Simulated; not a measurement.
# SrZrO3 (model cell, started as cubic perovskite with Zr in the octahedra): a soft mode frozen in, part 2 of 3

Aim: this structure of SrZrO3 (model cell, started as cubic perovskite with Zr in the octahedra) is to be tested for unstable modes, and one is followed downhill.

DFT PBEsol, scalar-relativistic, plane waves, PAW; PAW set soft_1.

So far, highest frequency on the path or at a solved wavevector (cm⁻¹): step 2 (response at finite wavevector) 851. Also lowest frequency on the path (cm⁻¹): step 2 -183.

The structure was built from a prototype and need not be the compound's stable phase.

## 4. The mode frozen in, largest atomic shift 0.45 Å

The atoms are moved along the unstable eigenvector, the largest shift by 0.45 Å, with the cell fixed.

The input, input.yaml:

```yaml
crystal:
  lattice:
    - [4.1298466918, 4.1298466918, 0.0]
    - [4.1298466918, 0.0, 4.1298466918]
    - [4.1298466918, 0.0, -4.1298466918]
  atoms:
    - { symbol: Sr, position: [0.0, 0.5, 0.5] }
    - { symbol: Sr, position: [0.0, 0.0, 1.0] }
    - { symbol: Zr, position: [0.5, 0.25, 0.75] }
    - { symbol: Zr, position: [0.5, 0.75, 0.25] }
    - { symbol: O, position: [0.5770483931, 0.5, 0.5] }
    - { symbol: O, position: [0.4229516069, 0.0, 0.0] }
    - { symbol: O, position: [0.0, 0.5770483931, 0.0] }
    - { symbol: O, position: [0.0, -0.0770483931, 0.5] }
    - { symbol: O, position: [0.5770483931, 0.4229516069, 0.0] }
    - { symbol: O, position: [0.4229516069, 0.0770483931, 0.5] }
kpoints:
  mp_grid: { grid: [6, 6, 6] }
hamiltonian:
  xc: pbesol
  pseudopotentials: { kind: paw, paw: { folder: soft_1 }, xc_functional: pbe }
scf:
  occupations: { method: gaussian, width: 0.02 }
output:
  forces: true
  stress: true
  eigenvalues: true
```

Command:

```
dft run input.yaml --threads 4 --pin off --max-ram 16384MiB --backend cpu --events-out ev --progress --plain --runs-dir out
```

Numbers of over 12 decimals in the logs are rounded to 6 here.

Output:

```text
[...]
Crystal: 10 atoms, lattice volume = 140.874 Å³
Basis set: ecut = 420 eV, 2733 PW (Γ), exchange–correlation on 80×80×80 points (8 copies of the dense FFT grid, shifted against one another)
Bands: 50, of which v1, the nominal top of the filled ones, is band 40 counted from 1 (39 counted from 0)
Symmetry: 12 space group operations
[...]
k-points: 32 of 216
[...]
k-point 0: bands = [... 36 lower, 8.2940, 8.3562, 8.3562, 8.5348, 12.2923, 12.3407, 12.3407, 13.8349, ... 5 higher]
  k-point 1: bands = [... 36 lower, 8.1606, 8.2400, 8.3792, 8.3792, 12.5342, 12.6250, 12.6250, 14.3285, ... 5 higher]
  k-point 2: bands = [... 36 lower, 7.8991, 8.1772, 8.2284, 8.2284, 13.1491, 13.2283, 13.2283, 14.2475, ... 5 higher]
  k-point 31: bands = [... 36 lower, 8.0340, 8.0340, 8.3326, 8.3326, 13.4061, 13.4061, 14.0027, 14.0027, ... 5 higher]
[key lines of the parts left out:]
SCF converged after 8 iterations
Free energy (F): -18625.129828 eV
Fermi energy:    10.440477 eV
P = ⅓ Tr σ = -4.3896 GPa (-43.896 kbar)
```

The job ended after 4.2 s (4 threads of Arm Neoverse V1, shared host; peak memory 0.56 GiB; 16 s of CPU time).

Numbers from this step:

* pressure: -4.390 GPa
* gap on the k-mesh: 3.704 eV
* energy from the undistorted cell: -41.07 meV/atom

The energy, extrapolated to zero smearing, is -41.07 meV/atom against the undistorted cell.

The run ends at a pressure of -4.39 GPa, with forces up to 0.24 eV/Å.

## 5. Energy along the mode, all amplitudes (two of the runs are shown above)

An imaginary frequency means negative curvature, so the energy should fall and then rise again as anharmonic terms take over.

This step gave:

```
depth at the lowest point sampled  : 41.07 meV/atom
largest atomic shift at that point : 0.45 Å
```

Energy from the parent against largest atomic shift:

```csv
largest atomic shift (Å),energy from the parent (meV/atom)
0.000,0
0.040,-0.938
0.080,-3.69
0.140,-10.8
0.220,-23.8
0.320,-39.6
0.450,-41.1
0.600,25.5
```

Displacement at unit largest shift by atom:

```csv
atom,x (Å),y (Å),z (Å),size
Sr1,0.000,0.000,0.000,0.000
Sr2,0.000,0.000,0.000,0.000
Zr3,0.000,0.000,0.000,0.000
Zr4,0.000,0.000,0.000,0.000
O5,0.707,0.707,0.000,1.000
O6,-0.707,-0.707,0.000,1.000
O7,0.707,0.000,0.707,1.000
O8,-0.707,0.000,-0.707,1.000
O9,0.000,0.707,-0.707,1.000
O10,0.000,-0.707,0.707,1.000
```

The lowest of the steps tried is at 0.45 Å, 41.1 meV/atom below the parent; the bottom of the well need not coincide with a step.

## 6. Relaxation from the frozen mode

Starting from the lowest point found, all atoms and the cell are let go, so that strain and other modes of the same symmetry can join in.

Changes to input.yaml since step 4:

```diff
@@ -22,3 +22,3 @@
 scf:
-  occupations: { method: gaussian, width: 0.02 }
+  occupations: { method: fixed }
 output:
@@ -27 +27,6 @@
   eigenvalues: true
+relax:
+  adjacent_minimum: "off"
+  f_tol: 0.002
+  max_steps: 120
+  cell: { stress_tol: 0.03 }
```

Output:

```text
[...]
Crystal: 10 atoms, lattice volume = 140.874 Å³
Basis set: ecut = 420 eV, 2733 PW (Γ), exchange–correlation on 80×80×80 points (8 copies of the dense FFT grid, shifted against one another)
Bands: 50, of which v1, the nominal top of the filled ones, is band 40 counted from 1 (39 counted from 0)
Symmetry: 12 space group operations
[...]
k-points: 32 of 216
[...]
SCF iter   1: F=—  HF=-18625.787558 eV  |F-HF|=—  |Δ(HF+E_count)|=         —  Δρ=5.80e-2  dr2=3.56e0  ethr=3.10e-3  ⟨swp⟩=5.7  Hψ=6647  notcnv=0  defer=228
[...]
SCF iter   8: F=-18625.129828 eV  HF=-18625.129828 eV  |F-HF|=3.30e-9  |Δ(HF+E_count)|=   3.62e-8  Δρ=2.87e-6  dr2=7.55e-9  ethr=1.25e-10  ⟨swp⟩=18.4  Hψ=11021  notcnv=0
SCF 1 converged in 8 iterations: F = -18625.129828 eV  dr2 = 7.55e-9
[...]
relax step   1: F+E_penalty+E_count = -18625.12982773 eV  Δ(F+E_penalty+E_count) = +0.000e0 eV  max|allowed force component| = 1.684e-1 eV/Å  Δτ_max = 0.0000 Å  P = -4.390 GPa  Ω = 140.874 Å³  (8 SCF iters, dr2 threshold 1.00e-7 eV, accepted)
Crystal: 10 atoms, lattice volume = 135.365 Å³
Basis set: ecut = 420 eV, 2691 PW (Γ), exchange–correlation on 80×80×80 points (8 copies of the dense FFT grid, shifted against one another)
[...]
iter 1 solved again at ethr=2.73e-5 eV; its pass at ethr=3.10e-3 eV (dr2=2.18e-2 eV) is discarded
[...]
SCF iter   6: F=-18625.197543 eV  HF=-18625.197543 eV  |F-HF|=8.93e-9  |Δ(HF+E_count)|=   1.11e-6  Δρ=6.67e-6  dr2=5.60e-8  ethr=1.25e-9  ⟨swp⟩=16.1  Hψ=10436  notcnv=0
SCF 2 converged in 6 iterations: F = -18625.197543 eV  dr2 = 5.60e-8
[...]
relax step   2: F+E_penalty+E_count = -18625.19754327 eV  Δ(F+E_penalty+E_count) = -6.772e-2 eV  max|allowed force component| = 2.184e-2 eV/Å  Δτ_max = 0.0217 Å  P = +2.084 GPa  Ω = 135.365 Å³  energy of the carried Pulay correction = +1.114e-2 eV  (6 SCF iters, dr2 threshold 1.00e-6 eV, accepted)
Crystal: 10 atoms, lattice volume = 137.100 Å³
Basis set: ecut = 420 eV, 2721 PW (Γ), exchange–correlation on 80×80×80 points (8 copies of the dense FFT grid, shifted against one another)
[...]
SCF iter   5: F=-18625.215923 eV  HF=-18625.215923 eV  |F-HF|=1.25e-7  |Δ(HF+E_count)|=   2.19e-6  Δρ=1.20e-5  dr2=1.24e-7  ethr=1.25e-9  ⟨swp⟩=14.3  Hψ=10947  notcnv=0
SCF 3 converged in 5 iterations: F = -18625.215923 eV  dr2 = 1.24e-7
relax step   3: F+E_penalty+E_count = -18625.21592283 eV  Δ(F+E_penalty+E_count) = -1.838e-2 eV  max|allowed force component| = 2.639e-2 eV/Å  Δτ_max = 0.0093 Å  P = +0.302 GPa  Ω = 137.100 Å³  energy of the carried Pulay correction = +7.580e-3 eV  (5 SCF iters, dr2 threshold 1.00e-6 eV, accepted)
[...]
relax step   4: F+E_penalty+E_count = -18625.21731826 eV  Δ(F+E_penalty+E_count) = -1.395e-3 eV  max|allowed force component| = 2.504e-3 eV/Å  Δτ_max = 0.0099 Å  P = +0.044 GPa  Ω = 137.382 Å³  energy of the carried Pulay correction = +7.007e-3 eV  (5 SCF iters, dr2 threshold 7.97e-7 eV, accepted)
[...]
relax step   5: F+E_penalty+E_count = -18625.21734771 eV  Δ(F+E_penalty+E_count) = -2.944e-5 eV  max|allowed force component| = 2.332e-4 eV/Å  Δτ_max = 0.0009 Å  P = +0.002 GPa  Ω = 137.394 Å³  energy of the carried Pulay correction = +6.983e-3 eV  (5 SCF iters, dr2 threshold 2.33e-8 eV, accepted)
[...]
relax step   6: F+E_penalty+E_count = -18625.21143869 eV  Δ(F+E_penalty+E_count) = +5.909e-3 eV  max|allowed force component| = 2.221e-4 eV/Å  Δτ_max = 0.0000 Å  P = -0.087 GPa  Ω = 137.394 Å³  stress off target by 1.20e-1 GPa  SCF on the basis re-selected at this cell (its energy is not comparable with the rows above)  (5 SCF iters)
[...]
relax step   7: F+E_penalty+E_count = -18625.21162558 eV  Δ(F+E_penalty+E_count) = -1.869e-4 eV  max|allowed force component| = 8.763e-5 eV/Å  Δτ_max = 0.0004 Å  P = -0.000 GPa  Ω = 137.314 Å³  energy of the carried Pulay correction = +1.592e-4 eV  (4 SCF iters, dr2 threshold 3.61e-8 eV, accepted)
[...]
SCF iter   1: F=—  HF=-18625.211374 eV  |F-HF|=—  |Δ(HF+E_count)|=         —  Δρ=7.17e-6  dr2=1.84e-8  ethr=2.58e-7  ⟨swp⟩=4.0  Hψ=11619  notcnv=0  defer=253
eigensolver tolerance schedule: the retry pair's looser diagonalisation over-reported the residual by 11186.23 of it (diagonalisation noise at 13.47 of the residual, at the tolerance the schedule requests for it); recorded, not acted on — ethr = c·dr2/N_el stays at c = 1.0e-1
[...]
SCF iter   2: F=—  HF=-18625.211380 eV  |F-HF|=—  |Δ(HF+E_count)|=   5.85e-6  Δρ=3.60e-6  dr2=7.21e-9  ethr=2.31e-11  ⟨swp⟩=3.8  Hψ=4207  notcnv=0  defer=252
[...]
SCF iter   5: F=-18625.211380 eV  HF=-18625.211380 eV  |F-HF|=3.64e-12  |Δ(HF+E_count)|=  2.18e-11  Δρ=8.44e-8  dr2=6.31e-12  ethr=1.00e-12  ⟨swp⟩=18.8  Hψ=11023  notcnv=0
SCF 8 converged in 5 iterations: F = -18625.211380 eV  dr2 = 6.31e-12
relax step   8: F+E_penalty+E_count = -18625.21138008 eV  Δ(F+E_penalty+E_count) = +2.455e-4 eV  max|allowed force component| = 7.847e-5 eV/Å  Δτ_max = 0.0000 Å  P = -0.002 GPa  Ω = 137.314 Å³  stress off target by 2.64e-3 GPa  SCF on the basis re-selected at this cell (its energy is not comparable with the rows above)  (5 SCF iters)
[...]
SCF converged after 5 iterations
Free energy (F): -18625.211380 eV
[...]
Internal energy: -18625.211380 eV  (E = F + TS)
E sigma→0 (E₀):  -18625.211380 eV
Fermi energy:    8.961888 eV
[...]
--- Forces (eV/Å), atoms counted from 1 ---
  atom   1  Sr     0.00000000     0.00000000     0.00000000
  atom   2  Sr    -0.00000000    -0.00000000    -0.00000000
  atom   3  Zr    -0.00000000    -0.00000000     0.00000000
  atom   4  Zr    -0.00000000     0.00000000     0.00000000
  atom   5  O      0.00007847     0.00007847    -0.00000000
  atom   6  O     -0.00007847    -0.00007847     0.00000000
  atom   7  O      0.00007847    -0.00000000     0.00007847
  atom   8  O     -0.00007847     0.00000000    -0.00007847
  atom   9  O     -0.00000000     0.00007847    -0.00007847
  atom  10  O      0.00000000    -0.00007847     0.00007847
  max |Σ_I F_I| component: 1.21e-17 eV/Å
--- Stress (GPa, compression-positive) ---
       -0.001784       0.000426       0.000426
        0.000426      -0.001784      -0.000426
        0.000426      -0.000426      -0.001784
  P = ⅓ Tr σ = -0.0018 GPa (-0.018 kbar)
--- Band table (eV; the first three rows and the last of 32) ---
  k-point 0: bands = [... 36 lower, 8.6998, 8.7538, 8.7538, 8.9293, 12.6671, 12.7669, 12.7669, 14.3490, ... 6 higher]
  k-point 1: bands = [... 36 lower, 8.5614, 8.6558, 8.7655, 8.7655, 12.9345, 13.0689, 13.0689, 14.8455, ... 6 higher]
  k-point 2: bands = [... 36 lower, 8.2168, 8.5752, 8.5755, 8.5755, 13.6168, 13.7025, 13.7025, 14.7694, ... 6 higher]
  k-point 31: bands = [... 36 lower, 8.3981, 8.3981, 8.6774, 8.6774, 13.9326, 13.9326, 14.5875, 14.5875, ... 6 higher]
--- Relaxed structure (6 steps of the walk, 6 accepted, 2 SCFs on fresh bases) ---
  F+E_penalty+E_count = -18625.21138008 eV   max|allowed force component| = 7.847e-5 eV/Å   (the final SCF, on the basis selected at the relaxed cell)
  cell:  # Å, volume = 137.3140 Å³
    - [4.107486, 4.107486, 1.5612511283791264e-17]
    - [4.107486, 1.5612511283791264e-17, 4.107486]
    - [4.082110, 0.025376, -4.082110]
  atoms:
    - { symbol: Sr, position: [0, 0.5, 0.500000] }
    - { symbol: Sr, position: [4.336808689942018e-19, 0.0, 1.0] }
    - { symbol: Zr, position: [0.500000, 0.250000, 0.750000] }
    - { symbol: Zr, position: [0.500000, 0.750000, 0.250000] }
    - { symbol: O, position: [0.570298, 0.5, 0.500000] }
    - { symbol: O, position: [0.429702, 6.042029694065374e-19, -6.117618637522564e-19] }
    - { symbol: O, position: [4.336808689942018e-19, 0.570298, 0.0] }
    - { symbol: O, position: [-6.505213034913027e-19, -0.070298, 0.500000] }
    - { symbol: O, position: [0.570298, 0.429702, 0.0] }
    - { symbol: O, position: [0.429702, 0.070298, 0.5] }
```

Wall time 32 s (4 threads); peak memory 0.59 GiB; 2.1 min of CPU time.

The steps of the relaxation:

```csv
step,energy less that of the first step (eV),largest force component (eV/Å),pressure (GPa),volume (Å³)
1,0.0000,0.1684,-4.39,140.87
2,-0.0677,0.0218,2.08,135.36
3,-0.0861,0.0264,0.30,137.10
4,-0.0875,0.0025,0.04,137.38
5,-0.0875,0.0002,0.00,137.39
6*,-0.0816,0.0002,-0.09,137.39
7,-0.0818,0.0001,0.00,137.31
8*,-0.0816,0.0001,0.00,137.31
```

Relaxation steps marked * repeat the geometry before them on a plane-wave basis chosen anew for their cell, so energy and pressure can jump there.

The run keeps the 12 symmetry operations that it works with, so distortions that break them were not tested.

```csv
"conventional cell, symmetrised",before,after,change
a (Å),5.840,5.809,-0.5 %
b (Å),5.840,5.809,-0.5 %
c (Å),14.306,14.097,-1.5 %
volume (Å³/atom),14.09,13.73,-2.5 %
```

The atoms that moved most (Å, as changes of fractional coordinates times the final cell):

```csv
atom,dx,dy,dz,length
O6,0.028,0.028,0.000,0.039
O10,0.000,0.028,-0.028,0.039
O9,0.000,-0.028,0.028,0.039
O8,0.028,0.000,0.028,0.039
O5,-0.028,-0.028,0.000,0.039
O7,-0.028,0.000,-0.028,0.039
```

This step gave:

```yaml
pressure: -0.001784 GPa
gap_on_the_k_mesh: 3.705 eV
volume_per_atom: 13.73 Å³
```

The distorted start has space group R-3c; the relaxation ends in R-3c.

## 7. The new phase in its own primitive cell

The relaxed structure is symmetrised, reduced to its primitive cell and relaxed tightly, as its phonons need.

input.yaml, the sections that differ from step 6:

```yaml
crystal:
  lattice:
    - [2.9044309199, 1.6768739735, 4.6989634353]
    - [-2.9044309199, 1.6768739735, 4.6989634353]
    - [0.0, -3.3537479469, 4.6989634353]
  atoms:
    - { symbol: Sr, position: [0.25, 0.25, 0.25] }
    - { symbol: Sr, position: [0.75, 0.75, 0.75] }
    - { symbol: Zr, position: [0.5, 0.5, 0.5] }
    - { symbol: Zr, position: [0.0, 0.0, 0.0] }
    - { symbol: O, position: [0.8202980711, 0.25, 0.6797019289] }
    - { symbol: O, position: [0.1797019289, 0.75, 0.3202980711] }
    - { symbol: O, position: [0.3202980711, 0.1797019289, 0.75] }
    - { symbol: O, position: [0.6797019289, 0.8202980711, 0.25] }
    - { symbol: O, position: [0.75, 0.3202980711, 0.1797019289] }
    - { symbol: O, position: [0.25, 0.6797019289, 0.8202980711] }
relax:
  adjacent_minimum: "off"
  f_tol: 0.001
  max_steps: 60
  cell: { stress_tol: 0.01 }
# kpoints, hamiltonian, scf, output: as in step 6
```

Output:

```text
[...]
Crystal: 10 atoms, lattice volume = 137.314 Å³
Basis set: ecut = 420 eV, 2721 PW (Γ), exchange–correlation on 80×80×80 points (8 copies of the dense FFT grid, shifted against one another)
Bands: 50, of which v1, the nominal top of the filled ones, is band 40 counted from 1 (39 counted from 0)
Symmetry: 12 space group operations
[...]
k-points: 32 of 216
[...]
- { symbol: Zr, position: [0.5, 0.5, 0.5] }
    - { symbol: Zr, position: [0.0, 0.0, 0.0] }
    - { symbol: O, position: [0.820298, 0.250000, 0.6797019289] }
    - { symbol: O, position: [0.179702, 0.750000, 0.320298] }
    - { symbol: O, position: [0.320298, 0.179702, 0.75] }
    - { symbol: O, position: [0.679702, 0.820298, 0.250000] }
    - { symbol: O, position: [0.75, 0.3202980711, 0.179702] }
    - { symbol: O, position: [0.250000, 0.679702, 0.820298] }
[key lines of the parts left out:]
SCF converged after 6 iterations
Free energy (F): -18625.211380 eV
Fermi energy:    8.961889 eV
P = ⅓ Tr σ = -0.0018 GPa (-0.018 kbar)
```

It took 9 s on 4 threads; peak memory 0.58 GiB.

Little changed from the start: no atom moved by 0.005 Å and no cell edge by 0.1 %.

This step gave:

```
pressure           : -0.001783 GPa
direct gap on mesh : 3.738 eV
```

The largest force component left is 0.11 meV/Å and the pressure is -0.002 GPa, within the tolerances set. The cell now holds 13.73 Å³/atom.

(Continued in part 3 of 3.)

[Logs are printed without paths, hosts, clocks, repeated set-up lines and the standing remarks that a program may print on its own settings, such as how far it seeks lower states.]

[Hosts, paths, dates, database ids (printed as entryN), source tags and the programs' standing remarks are cut or masked in the printed files.]
